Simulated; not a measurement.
## SrZrO3 (model cell, started as cubic perovskite with Zr in the octahedra): following an unstable mode

Wanted: the energy along a soft mode of SrZrO3 (model cell, started as cubic perovskite with Zr in the octahedra) and the structure at the end.

Calculated with an electronic-structure code; DFT LDA, scalar-relativistic, plane waves, PAW; PAW set soft_1.

The structure was built from a prototype and need not be the compound's stable phase.

**1. Set-up**

The structure is cubic, space group Pm-3m (No. 221). The conventional cell has a = 4.096 Å, b = 4.096 Å, c = 4.096 Å, α = 90.00°, β = 90.00°, γ = 90.00°. Nearest to Sr lie 12 O at 2.90 Å. Nearest to Zr lie 6 O at 2.05 Å. Nearest to O lie 2 Zr at 2.05 Å and 4 Sr at 2.90 Å. Farther neighbours and most contacts between anions are not listed.

**2. Phonons on a q mesh**

The cell comes from relaxations at this level that are not shown. Stability and thermal properties need the whole zone. Linear response on a 4×4×4 q mesh gives force constants as far as a supercell of that size would, and the tensors from the zone-centre run are typed in so that the long-range dipole term is interpolated apart.

The input, input.yaml:

```yaml
crystal:
  lattice:
    - [4.0956561794, 0.0, 0.0]
    - [0.0, 4.0956561794, 0.0]
    - [0.0, 0.0, 4.0956561794]
  atoms:
    - { symbol: Sr, position: [0.0, 0.0, 0.0] }
    - { symbol: Zr, position: [0.5, 0.5, 0.5] }
    - { symbol: O, position: [0.5, 0.5, 0.0] }
    - { symbol: O, position: [0.5, 0.0, 0.5] }
    - { symbol: O, position: [0.0, 0.5, 0.5] }
kpoints:
  mp_grid: { grid: [8, 8, 8] }
hamiltonian:
  xc: lda
  pseudopotentials: { kind: paw, paw: { folder: soft_1 }, xc_functional: pbe }
scf:
  occupations: { method: fixed }
output:
  eigenvalues: true
phonons:
  method: dfpt
  qmesh: [4, 4, 4]
  temperatures: { t_max: 1000, t_step: 50 }
  qpath:
    path:
      - [[0.0, 0.0, 0.0], [0.0, 0.5, 0.0], [0.5, 0.5, 0.0], [0.0, 0.0, 0.0], [0.5, 0.5, 0.5], [0.0, 0.5, 0.0]]
      - [[0.5, 0.5, 0.5], [0.5, 0.5, 0.0]]
    npoints: 10
  non_analytic_term:
    high_frequency_dielectric_tensor: [[4.6136, 0.0, 0.0], [0.0, 4.6136, 0.0], [0.0, 0.0, 4.6136]]
    born_effective_charges:
      - { species: Sr, tensor: [[2.5732, 0.0, 0.0], [0.0, 2.5732, 0.0], [0.0, 0.0, 2.5732]] }
      - { species: Zr, tensor: [[5.9955, 0.0, 0.0], [0.0, 5.9955, 0.0], [0.0, 0.0, 5.9955]] }
      - { species: O, tensor: [[-1.8704, 0.0, 0.0], [0.0, -1.8704, 0.0], [0.0, 0.0, -4.8279]] }
      - { species: O, tensor: [[-1.8704, 0.0, 0.0], [0.0, -4.8279, 0.0], [0.0, 0.0, -1.8704]] }
      - { species: O, tensor: [[-4.8279, 0.0, 0.0], [0.0, -1.8704, 0.0], [0.0, 0.0, -1.8704]] }
    source: "zone-centre run at this cell"
```

Run with:

```
> dft run input.yaml --threads 4 --pin off --max-ram 16384MiB --backend cpu --events-out ev --progress --plain --runs-dir out
```

Numbers of over 12 decimals in the logs are rounded to 6 here.

What it wrote:

```text
Engine: dft, x86_64-unknown-linux-gnu
Pseudopotentials: kind: paw
Pseudopotential: Sr, paw, valence charge 10, recommended cutoff 420 eV (normal), soft_1/Sr.paw
Pseudopotential: Zr, paw, valence charge 12, recommended cutoff 420 eV (normal), soft_1/Zr.paw
Pseudopotential: O, paw, valence charge 6, recommended cutoff 420 eV (normal), soft_1/O.paw
Functional definition: SPW92
  exchange = slater_x
  correlation = pw_c
Crystal: 5 atoms, lattice volume = 68.702 Å³
Basis set: ecut = 420 eV, 1357 PW (Γ), exchange–correlation on 60×60×60 points (8 copies of the dense FFT grid, shifted against one another)
Bands: 25, of which v1, the nominal top of the filled ones, is band 20 counted from 1 (19 counted from 0)
Symmetry: 48 space group operations
k-points: 35 of 512
Non-local potential: Sr, projectors of the file, l = 0: 3, l = 1: 2, l = 2: 2
Non-local potential: Zr, projectors of the file, l = 0: 3, l = 1: 2, l = 2: 2, l = 3: 1
Non-local potential: O, projectors of the file, l = 0: 2, l = 1: 2, l = 2: 1
PAW form: soft (Blöchl's): semilocal exchange-correlation on the pseudo side does not see the compensation charge
PAW frozen core: Sr, regenerated for the run's functional, and the local potential with it (the file was generated under x = pbe(κ = 0.804, μ = 0.219515), c = pbe(β = 0.066725))
PAW frozen core: Zr, regenerated for the run's functional, and the local potential with it (the file was generated under x = pbe(κ = 0.804, μ = 0.219515), c = pbe(β = 0.066725))
PAW frozen core: O, regenerated for the run's functional, and the local potential with it (the file was generated under x = pbe(κ = 0.804, μ = 0.219515), c = pbe(β = 0.066725))
PAW one-centre angular grid: Sr, 110 points (default); XC on 64 Gauss nodes
PAW one-centre angular grid: Zr, 590 points (default); XC on 64 Gauss nodes
PAW one-centre angular grid: O, 110 points (default); XC on 64 Gauss nodes
Initial density: superposition of atomic densities (chi_scale 0.1, normalization cell, long waves kept (reshape's long-wave potential 0.00 eV rms))
Initial wavefunctions: pseudopotential atomic-orbital guess
Functional: x = slater, c = lda
SCF iter   1: F=—  HF=-9197.177080 eV  |F-HF|=—  |Δ(HF+E_count)|=         —  Δρ=5.65e-2  dr2=1.50e0  ethr=3.10e-3  ⟨swp⟩=5.5  Hψ=4085  notcnv=0  defer=76
preconditioner: auto → Resta (q_TF=auto, 2.493 Å⁻¹)  ε∞=3.7  [insulator: Δε(μ)=2.746 eV  Ē_g=16.310 eV  n_scr=18 (ndim 8)  ℏωp=26.9 eV  f_vac=0.000  ε∞_Penn≈3.7]
SCF iter   2: F=—  HF=-9196.918664 eV  |F-HF|=—  |Δ(HF+E_count)|=   2.58e-1  Δρ=2.56e-2  dr2=4.00e-1  ethr=3.10e-3  ⟨swp⟩=2.9  Hψ=1827  notcnv=0  defer=76
SCF iter   3: F=—  HF=-9196.871099 eV  |F-HF|=—  |Δ(HF+E_count)|=   4.76e-2  Δρ=1.40e-2  dr2=8.63e-2  ethr=9.99e-4  ⟨swp⟩=2.3  Hψ=1480  notcnv=0  defer=90
SCF iter   4: F=—  HF=-9196.856936 eV  |F-HF|=—  |Δ(HF+E_count)|=   1.42e-2  Δρ=2.84e-3  dr2=3.36e-3  ethr=2.16e-4  ⟨swp⟩=2.5  Hψ=1506  notcnv=0  defer=92
SCF iter   5: F=—  HF=-9196.857585 eV  |F-HF|=—  |Δ(HF+E_count)|=   6.49e-4  Δρ=2.73e-4  dr2=3.98e-5  ethr=8.39e-6  ⟨swp⟩=2.0  Hψ=1591  notcnv=0  defer=97
SCF iter   6: F=—  HF=-9196.857603 eV  |F-HF|=—  |Δ(HF+E_count)|=   1.80e-5  Δρ=7.36e-5  dr2=3.73e-6  ethr=9.96e-8  ⟨swp⟩=2.1  Hψ=1446  notcnv=0  defer=89
SCF iter   7: F=—  HF=-9196.857612 eV  |F-HF|=—  |Δ(HF+E_count)|=   8.26e-6  Δρ=1.40e-5  dr2=1.70e-7  ethr=9.32e-9  ⟨swp⟩=2.1  Hψ=1148  notcnv=0  defer=83
SCF iter   8: F=—  HF=-9196.857612 eV  |F-HF|=—  |Δ(HF+E_count)|=   8.15e-9  Δρ=2.43e-6  dr2=3.95e-9  ethr=4.25e-10  ⟨swp⟩=2.2  Hψ=1275  notcnv=0  defer=83
SCF iter   9: F=—  HF=-9196.857612 eV  |F-HF|=—  |Δ(HF+E_count)|=  1.86e-10  Δρ=3.80e-7  dr2=5.63e-11  ethr=9.88e-12  ⟨swp⟩=2.1  Hψ=1489  notcnv=0  defer=83
SCF iter  10: F=-9196.857612 eV  HF=-9196.857612 eV  |F-HF|=3.64e-12  |Δ(HF+E_count)|=  1.82e-11  Δρ=3.92e-8  dr2=8.64e-13  ethr=1.00e-12  ⟨swp⟩=15.2  Hψ=6272  notcnv=0
SCF 1 converged in 10 iterations: F = -9196.857612 eV  dr2 = 8.64e-13
  greatest PAW one-centre occupation: 0.995 electrons in one spin orbital (limit 2), on the Zr atom at site 1 (counted from 0), in its partial waves of l = 0
NSCF: frozen V_eff on 35 k-points
NSCF: frozen V_eff on 125 k-points
DFPT response loops at q = (0, 0, 0) (fractional): preconditioner auto → none (the input reference at scf.mixing.eps_inf says where Resta's filter doesn't serve); β = 0.50; Broyden in place of MSR1
NSCF: frozen V_eff on 400 k-points
DFPT response loops at q = (0, 0, 0.25) (fractional): preconditioner auto → Resta (q_TF=auto, 2.493 Å⁻¹)  ε∞=4.2 (no band partly filled); β = 1.00, the filter's whole step (`scf.mixing.beta` (0.50) is not read by the response loops at its default; to damp them type it under 1.00, their step now; it binds the ground state too); Broyden in place of MSR1
NSCF: frozen V_eff on 250 k-points
DFPT response loops at q = (0, 0, -0.5) (fractional): mixed as the last ones told, above
NSCF: frozen V_eff on 640 k-points
DFPT response loops at q = (0, 0.25, 0.25) (fractional): mixed as the last ones told, above
NSCF: frozen V_eff on 400 k-points
DFPT response loops at q = (0, 0.25, -0.5) (fractional): mixed as the last ones told, above
NSCF: frozen V_eff on 250 k-points
DFPT response loops at q = (0, -0.5, -0.5) (fractional): mixed as the last ones told, above
NSCF: frozen V_eff on 1024 k-points
DFPT response loops at q = (0.25, 0.25, 0.25) (fractional): preconditioner auto → none (the input reference at scf.mixing.eps_inf says where Resta's filter doesn't serve); β = 0.50; Broyden in place of MSR1
NSCF: frozen V_eff on 640 k-points
DFPT response loops at q = (0.25, 0.25, -0.5) (fractional): preconditioner auto → Resta (q_TF=auto, 2.493 Å⁻¹)  ε∞=4.2 (no band partly filled); β = 1.00, the filter's whole step (`scf.mixing.beta` (0.50) is not read by the response loops at its default; to damp them type it under 1.00, their step now; it binds the ground state too); Broyden in place of MSR1
NSCF: frozen V_eff on 400 k-points
DFPT response loops at q = (0.25, -0.5, -0.5) (fractional): mixed as the last ones told, above
NSCF: frozen V_eff on 250 k-points
DFPT response loops at q = (-0.5, -0.5, -0.5) (fractional): preconditioner auto → none (the input reference at scf.mixing.eps_inf says where Resta's filter doesn't serve); β = 0.50; Broyden in place of MSR1
SCF converged after 10 iterations
Free energy (F): -9196.857612 eV
Harris-Foulkes:  -9196.857612 eV  (|F-HF|=3.64e-12)
Internal energy: -9196.857612 eV  (E = F + TS)
E sigma→0 (E₀):  -9196.857612 eV
Fermi energy:    9.115128 eV
--- Per-component energies (eV) ---
  E_band       = -163.403113
  E_kinetic    = 1057.759765
  E_local      = -2245.298512  (includes V_loc(G=0)·N_el)
  E_nonlocal   = 476.047066
  E_hartree    = 718.547603
  E_xc         = -541.985068
  E_vxc        = -614.340686  (∫ρ·V_xc dr)
  E_paw        = -5906.176364  (= ΣΔE_a)
  E_vpaw       = -274.668264  (= ΣTr[D̂ρ^β])
  E_aug_tail   = 0.002331  (compensation charges beyond the density's cutoff)
  E_ewald      = -2756.709732
  E_core_change = 0.955299  (= ΣΔE_core)
  E_smearing   = -0.000000  (= −TS)
  E_closure    = 0.000000  (closes the sum)
  Σ components = -9196.857612   (vs F -9196.857612, Δ=0.00e0)
--- Band table (eV; the first three rows and the last of 35) ---
  k-point 0: bands = [... 16 lower, 8.0471, 8.8935, 8.8935, 8.8935, 12.4444, 12.4444, 12.4444, 13.7462, ... 1 higher]
  k-point 1: bands = [... 16 lower, 7.9294, 8.3630, 8.8547, 8.8547, 12.5036, 12.8305, 12.8305, 14.0813, ... 1 higher]
  k-point 2: bands = [... 16 lower, 7.5511, 7.6705, 8.8007, 8.8007, 12.6594, 13.7390, 13.7390, 14.6915, ... 1 higher]
  k-point 34: bands = [... 16 lower, 5.5662, 9.1151, 9.1151, 9.1151, 15.2975, 15.2975, 15.2975, 16.6864, ... 1 higher]
--- Phonons (Γ-DFPT): 4 representative perturbations + reference (Σ response iterations 12) ---
  ASR residual: 5.887e-5 → 0.000e0 eV/Å²; symmetrization residual: 1.669e-6 eV/Å²
  ASR residual per site (eV/Å²): 5.89e-5 2.29e-5 9.25e-6 9.25e-6 9.25e-6
  Γ frequencies (cm⁻¹): -95.58 -95.58 -95.58 0.00 0.00 0.00 54.28 54.28 54.28 192.11 192.11 192.11 593.34 593.34 593.34
--- Phonons (arbitrary-q DFPT): 10 irreducible q on the 4×4×4 mesh ---
  q = [0.0000, 0.0000, 0.0000] (star 1, of the zone-centre solve; hermiticity 1.83e-7, symmetrization 8.20e-14): -95.58 -95.58 -95.58 -0.00 -0.00 0.00 54.28 54.28 54.28 192.11 192.11 192.11 593.34 593.34 593.34
  q = [0.0000, 0.0000, 0.2500] (star 6, 9 solved perturbations in 1560 linear systems a pass and spin channel, the states on 200 of 512 k-point pairs; hermiticity 1.54e-7, symmetrization 6.78e-14): -64.30 -64.30 38.07 38.07 102.81 115.30 137.30 137.30 176.99 196.32 196.32 373.67 590.08 590.08 797.67
  q = [0.0000, 0.0000, -0.5000] (star 3, 9 solved perturbations in 975 linear systems a pass and spin channel, the states on 125 of 512 k-point pairs; hermiticity 1.55e-7, symmetrization 3.34e-14): 26.72 26.72 38.48 38.48 131.72 140.91 159.03 159.03 214.84 222.77 222.77 410.76 586.52 586.52 805.10
  q = [0.0000, 0.2500, 0.2500] (star 12, 9 solved perturbations in 2460 linear systems a pass and spin channel, the states on 320 of 512 k-point pairs; hermiticity 1.27e-7, symmetrization 7.90e-15): -104.72 -60.57 -18.86 68.79 108.37 137.99 160.70 166.25 197.46 244.67 286.05 374.84 586.90 623.86 818.51
  q = [0.0000, 0.2500, -0.5000] (star 12, 15 solved perturbations on 200 of 512 k-point pairs; hermiticity 1.38e-7, symmetrization 2.24e-14): -122.84 -31.76 -22.43 46.31 121.59 149.88 182.68 184.27 222.45 290.62 310.14 399.41 583.43 629.06 829.48
  q = [0.0000, -0.5000, -0.5000] (star 3, 9 solved perturbations in 975 linear systems a pass and spin channel, the states on 125 of 512 k-point pairs; hermiticity 9.09e-8, symmetrization 1.57e-14): -182.87 -65.96 -65.96 59.68 136.69 179.82 179.82 222.18 222.18 361.70 361.70 373.75 580.07 642.87 847.32
  q = [0.2500, 0.2500, 0.2500] (star 8, 4 solved perturbations in 1376 linear systems a pass and spin channel, the states on 512 of 512 k-point pairs; hermiticity 1.36e-7, symmetrization 5.84e-14): -118.02 -89.47 -89.47 49.01 49.01 74.02 229.97 237.53 237.53 294.58 294.58 372.02 619.52 619.52 837.26
  q = [0.2500, 0.2500, -0.5000] (star 12, 9 solved perturbations in 2460 linear systems a pass and spin channel, the states on 320 of 512 k-point pairs; hermiticity 1.28e-7, symmetrization 4.56e-14): -140.72 -105.90 -90.03 42.47 43.28 75.39 231.75 249.43 298.73 312.01 314.64 388.22 615.13 629.30 848.85
  q = [0.2500, -0.5000, -0.5000] (star 6, 9 solved perturbations in 1560 linear systems a pass and spin channel, the states on 200 of 512 k-point pairs; hermiticity 1.34e-7, symmetrization 1.50e-14): -188.74 -128.02 -128.02 54.90 54.90 59.07 247.14 297.18 297.18 356.89 356.89 363.31 616.43 637.58 863.31
  q = [-0.5000, -0.5000, -0.5000] (star 1, 4 solved perturbations in 350 linear systems a pass and spin channel, the states on 125 of 512 k-point pairs; hermiticity 2.43e-9, symmetrization 9.85e-14): -194.57 -194.57 -194.57 54.37 54.37 54.37 325.96 325.96 325.96 352.47 352.47 352.47 632.18 632.18 876.05
  sum rule: each row above includes the acoustic sum rule's correction from the zone centre's row sums; it moved no ω² by more than (0.43 cm⁻¹)²
  mesh force constants: q→R imaginary residual 1.29e-18; ASR residual 5.887e-5 → 0.000e0 eV/Å²; symmetrization residual 1.776e-14 eV/Å²
  interpolated dispersion: 63 rows × 15 modes
  density of states and harmonic sums: on the 16×16×16 q-mesh, interpolated from the force constants of a 4×4×4 supercell (with the dipole–dipole term of supplied tensors)
  largest difference from the sums on the solved wave vectors: F 4.87e-2 eV, S 6.63e-5 and C_V 1.78e-5 eV/K
  zero-point energy: 0.242331 eV/cell   skipped modes (ω ≤ 0): 425, of them read as no rigid motion or as one in doubt: 422 (2.608e0 modes/cell left out, lowest -194.57 cm⁻¹)   left out of the sums: 1.74e-1 of the cell's modes: C_V's classical limit lies that fraction below 3 k_B per atom; for a crystal, a wire or a layer, F and S can be off by more, and a phonons.interpolated_qmesh denser along its periods is the remedy for the sampling
```

Wall time 4.6 min (4 threads of Intel Xeon 6975P-C (Granite Rapids), shared host); peak memory 2.2 GiB.

Numbers from this step:

```
gap on the k-mesh                                       : 3.329 eV
volume per atom                                         : 13.74 Å³
sum-rule residual before enforcement                    : 5.89e-5 eV/Å²
lowest frequency on the path                            : -194.6 cm⁻¹
point group                                             : m-3m
highest frequency on the path or at a solved wavevector : 876.0 cm⁻¹
highest optical mode at the zone centre (no LO-TO term) : 593.3 cm⁻¹
lowest optical zone-centre mode                         : -95.58 cm⁻¹
lowest mode on the q mesh (acoustic modes at Γ apart)   : -194.6 cm⁻¹
```

Frequencies (cm⁻¹) solved at each irreducible wavevector; negative means imaginary. Frequencies by wavevector, by row:

| q in reciprocal lattice units | star | mode 1 | mode 2 | mode 3 | mode 4 | mode 13 | mode 14 | mode 15 |
| --- | --- | --- | --- | --- | --- | --- | --- | --- |
| 0 0 0 | 1 | -95.6 | -95.6 | -95.6 | 0 | 593.3 | 593.3 | 593.3 |
| 0 0 0.25 | 6 | -64.3 | -64.3 | 38.1 | 38.1 | 590.1 | 590.1 | 797.7 |
| 0 0 -0.5 | 3 | 26.7 | 26.7 | 38.5 | 38.5 | 586.5 | 586.5 | 805.1 |
| 0 0.25 0.25 | 12 | -104.7 | -60.6 | -18.9 | 68.8 | 586.9 | 623.9 | 818.5 |
| 0 0.25 -0.5 | 12 | -122.8 | -31.8 | -22.4 | 46.3 | 583.4 | 629.1 | 829.5 |
| 0 -0.5 -0.5 | 3 | -182.9 | -66 | -66 | 59.7 | 580.1 | 642.9 | 847.3 |
| 0.25 0.25 0.25 | 8 | -118 | -89.5 | -89.5 | 49 | 619.5 | 619.5 | 837.3 |
| 0.25 0.25 -0.5 | 12 | -140.7 | -105.9 | -90 | 42.5 | 615.1 | 629.3 | 848.9 |
| 0.25 -0.5 -0.5 | 6 | -188.7 | -128 | -128 | 54.9 | 616.4 | 637.6 | 863.3 |
| -0.5 -0.5 -0.5 | 1 | -194.6 | -194.6 | -194.6 | 54.4 | 632.2 | 632.2 | 876 |

Interpolated from a 4×4×4 q mesh, with the LO-TO term (at Γ the limit along the path; where Γ stands inside the path, tables give the limit on arrival). The phonon branches at the labelled points (cm⁻¹):

| point | branch 1 | branch 2 | branch 3 | branch 4 | branch 12 | branch 13 | branch 14 | branch 15 |
| --- | --- | --- | --- | --- | --- | --- | --- | --- |
| Γ | -96 | -96 | 0 | 0 | 340 | 593 | 593 | 785 |
| halfway | -64 | -64 | 38 | 38 | 374 | 590 | 590 | 798 |
| X | 27 | 27 | 38 | 38 | 411 | 586 | 586 | 805 |
| halfway | -123 | -32 | -22 | 46 | 399 | 583 | 629 | 830 |
| M | -183 | -66 | -66 | 60 | 374 | 580 | 643 | 847 |
| halfway | -105 | -61 | -19 | 69 | 375 | 587 | 624 | 818 |
| Γ | -96 | -96 | 0 | 0 | 340 | 593 | 593 | 785 |
| halfway | -118 | -90 | -90 | 49 | 372 | 620 | 620 | 837 |
| R | -195 | -195 | -195 | 54 | 352 | 632 | 632 | 876 |
| halfway | -141 | -106 | -90 | 42 | 388 | 615 | 629 | 849 |
| X | 27 | 27 | 38 | 38 | 411 | 586 | 586 | 805 |
| jump to R | -195 | -195 | -195 | 54 | 352 | 632 | 632 | 876 |
| halfway | -189 | -128 | -128 | 55 | 363 | 616 | 638 | 863 |
| M | -183 | -66 | -66 | 60 | 374 | 580 | 643 | 847 |

Symmetry leaves 10 wavevectors to solve. The lowest mode among them, the acoustic zeros apart, lies at q = (-0.5, -0.5, -0.5) and is imaginary, 194.6i cm⁻¹, so the energy falls along it.

**3. The mode frozen in, largest atomic shift 0 Å**

The mode followed lies at q = (0.25, -0.5, -0.5) with frequency 188.7i cm⁻¹, one of the unstable modes though not the softest. At small amplitude the distorted cell has space group no. 140 by a symmetry search on the positions. The undistorted cell that holds it gives the zero of energy on the same k mesh.

System of this step: SrZrO3 (model cell, started as cubic perovskite with Zr in the octahedra). The structure is cubic, space group Pm-3m (No. 221). The conventional cell has a = 4.096 Å, b = 4.096 Å, c = 4.096 Å, α = 90.00°, β = 90.00°, γ = 90.00°. Sr has 12 O at 2.90 Å nearest. Nearest to Zr lie 6 O at 2.05 Å. Nearest to O lie 2 Zr at 2.05 Å and 4 Sr at 2.90 Å. Nearest to O lie 2 Zr at 2.05 Å and 4 Sr at 2.90 Å. Farther neighbours and most contacts between anions are not listed.

The input, input.yaml:

```yaml
crystal:
  lattice:
    - [0.0, -4.0956561794, -4.0956561794]
    - [0.0, -4.0956561794, 4.0956561794]
    - [-8.1913123588, -4.0956561794, 0.0]
  atoms:
    - { symbol: Sr, position: [0.75, 0.75, 0.5] }
    - { symbol: Sr, position: [0.25, 0.25, 0.5] }
    - { symbol: Sr, position: [0.5, 0.5, 0.0] }
    - { symbol: Sr, position: [0.0, 0.0, 0.0] }
    - { symbol: Zr, position: [0.375, 0.875, 0.25] }
    - { symbol: Zr, position: [0.875, 0.375, 0.25] }
    - { symbol: Zr, position: [0.125, 0.625, 0.75] }
    - { symbol: Zr, position: [0.625, 0.125, 0.75] }
    - { symbol: O, position: [0.625, 0.625, 0.25] }
    - { symbol: O, position: [0.125, 0.125, 0.25] }
    - { symbol: O, position: [0.375, 0.375, 0.75] }
    - { symbol: O, position: [0.875, 0.875, 0.75] }
    - { symbol: O, position: [0.625, 0.125, 0.25] }
    - { symbol: O, position: [0.125, 0.625, 0.25] }
    - { symbol: O, position: [0.375, 0.875, 0.75] }
    - { symbol: O, position: [0.875, 0.375, 0.75] }
    - { symbol: O, position: [0.25, 0.75, 0.5] }
    - { symbol: O, position: [0.75, 0.25, 0.5] }
    - { symbol: O, position: [0.0, 0.5, 0.0] }
    - { symbol: O, position: [0.5, 0.0, 0.0] }
kpoints:
  mp_grid: { grid: [4, 4, 4] }
hamiltonian:
  xc: lda
  pseudopotentials: { kind: paw, paw: { folder: soft_1 }, xc_functional: pbe }
scf:
  occupations: { method: gaussian, width: 0.02 }
output:
  forces: true
  stress: true
  eigenvalues: true
```

What it wrote:

```text
[...]
Crystal: 20 atoms, lattice volume = 274.809 Å³
Basis set: ecut = 420 eV, 5395 PW (Γ)
Bands: 100, of which v1, the nominal top of the filled ones, is band 80 counted from 1 (79 counted from 0)
Symmetry: 64 space group operations
[...]
k-points: 13 of 64
[...]
k-point 0: bands = [... 76 lower, 8.8936, 8.8936, 9.0779, 9.0779, 12.4444, 12.4444, 12.4444, 12.9238, ... 9 higher]
  k-point 1: bands = [... 76 lower, 8.9528, 8.9528, 9.0518, 9.1045, 12.5035, 12.8304, 12.8304, 12.8395, ... 9 higher]
  k-point 2: bands = [... 76 lower, 9.0409, 9.1152, 9.1152, 9.1154, 12.6593, 12.6593, 13.7390, 13.7390, ... 9 higher]
  k-point 12: bands = [... 76 lower, 8.6891, 8.6891, 8.9276, 8.9276, 13.2700, 13.2700, 14.8667, 14.8667, ... 9 higher]
[key lines of the parts left out:]
SCF converged after 10 iterations
Free energy (F): -36787.429987 eV
Fermi energy:    10.779832 eV
P = ⅓ Tr σ = -0.0018 GPa (-0.018 kbar)
```

Elapsed: 4.2 s, on 4 threads; peak memory 1 GiB.

Numbers from this step:

* pressure: -0.001849 GPa
* energy from the undistorted cell: 0 meV/atom

At this level the gap is 3.33 eV on the k-mesh of the self-consistent run, which can miss the band edges.

[end of part 1 of 3]

[Logs are printed without paths, hosts, clocks, repeated set-up lines and the standing remarks that a program may print on its own settings, such as how far it seeks lower states.]

[Hosts, paths, dates, database ids (printed as entryN), source tags and the programs' standing remarks are cut or masked in the printed files.]
